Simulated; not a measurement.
# Calculated records

### Localised basis functions on Σ3 (112)[1-10] symmetric tilt boundary in a CdSe-HgSe solid solution (48 atoms)

The cell holds 48 atoms: 7 Hg, 24 Se and 17 Cd. Cell: a = 4.297 Å, b = 10.526 Å, c = 30.706 Å, α = 90.0°, β = 90.0°, γ = 90.0°. It derives from CdSe and HgSe. zinc-blende CdSe (a = 6.0773 A); two grains mirrored in (112), tilt axis [1-10], misorientation 70.53 deg; 1 x 1 boundary periods, 2 lattice periods a grain, two boundaries a cell, upper grain shifted by [0, 0.5] of the boundary cell and opened by 0 A, no atom removed; 7 of 24 Cd sites given to Hg at random (lattice constant by Vegard's rule between CdSe and HgSe); annealed from 600 K for 3 ps and minimised with a classical potential (cell length normal to the plane free). Regions: lower grain, 24 atoms (5 Hg, 12 Se and 7 Cd); upper grain, 24 atoms (10 Cd, 12 Se and 2 Hg). The structure's axis is c.

- method: Kohn-Sham DFT, PBE, PAW (set soft_2, large core), plane waves (and 2 further levels or steps)
- program: unnamed code
- settings of one run: cutoff 420 eV, 3×1×1 k-mesh, Fermi-Dirac occupations, smearing width 0.025 eV, threads 4, repeats 1×1×1, PAW set soft 2
- cost: 12 runs, 29 min in all on 4 threads of Intel Xeon Platinum 8488C (Sapphire Rapids), shared host (the runs of this entry)
- notes: The program’s warnings: datasets by core. 3 levels are partly filled by over 2 % (on the run’s k-points), and the list of levels jumps by 0.60 eV between +0.16 and +0.76 eV: the Fermi level sits among few, sparse states, as at a band edge, among defect levels or in a metal whose levels bunch into shells on a coarse mesh. The host structure and its lattice constant were typed by rule, without a check against the phase diagram. Spin–orbit coupling is left out, which matters for the levels of the heavy elements.
- free energy per atom: -5818.3973 eV/atom
- density: 6.229 g/cm³
- pressure: 3.028 GPa
- r.m.s. force component: 0.2156 eV/Å
- wall time of the 9 DFT runs: 28 min

Against plane waves at 420 eV, the forces differ by 0.53 meV/Å (0.24 %) with support functions medium, and by 0.42 meV/Å in the closest run (support functions medium, radius 6.83 Å). At 48 atoms the fastest of the runs at a preset level, support functions low, takes roughly 2.6 times the time of plane waves (whose run also made extra analyses, so the like-for-like ratio is larger), in 23 SCF cycles against 19.

[Hosts, paths, dates, database ids (printed as entryN), source tags and the programs' standing remarks are cut or masked in the printed files.]
